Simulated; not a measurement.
Records of electronic-structure calculations.

## Stretching the Hf chain started as a zigzag

The cell holds 2 atoms: 2 Hf. Its edges and angles: a = 9.000 Å, b = 7.500 Å, c = 3.724 Å, α = 90.0°, β = 90.0°, γ = 90.0°. Vacuum lies along a and b. The structure's axis is c.

```
method                           : DFT PBE, plane waves, PAW; relaxation at a fixed period (and 2 further levels or steps)
program                          : unnamed code
settings of one run              : stretch 1.3, cutoff 420 eV, 1×1×22 k-mesh, smearing width 0.05 eV, collinear spin, starting moments 1 1 μB
cost                             : 19 runs, 24 min in all on 4 threads of Arm Neoverse V1, shared host (the runs of this entry)
notes                            : Values taken over the cell’s volume include its vacuum. The program’s warnings: seeded moment not kept. Spin-orbit coupling is left out. Spin-orbit coupling is left out, which matters for the bands of heavy atoms.
relaxed cell length              : 2.865 Å
conductance at period × 0.88     : 3.22 G₀
conductance at period × 1.0      : 3.30 G₀
conductance at period × 1.13     : 3.10 G₀
conductance at period × 1.3      : 2.49 G₀
absolute moment at period × 0.88 : 0 μB
absolute moment at period × 1.0  : 0 μB
absolute moment at period × 1.3  : 0 μB
```

No moment survives at any length. The conductance goes from 3.22 G₀ at the shortest period to 2.49 G₀ at the longest, as band edges move through the Fermi level.

[Logs are printed without paths, hosts, clocks, repeated set-up lines and the standing remarks that a program may print on its own settings, such as how far it seeks lower states.]

[Hosts, paths, dates, database ids (printed as entryN), source tags and the programs' standing remarks are cut or masked in the printed files.]
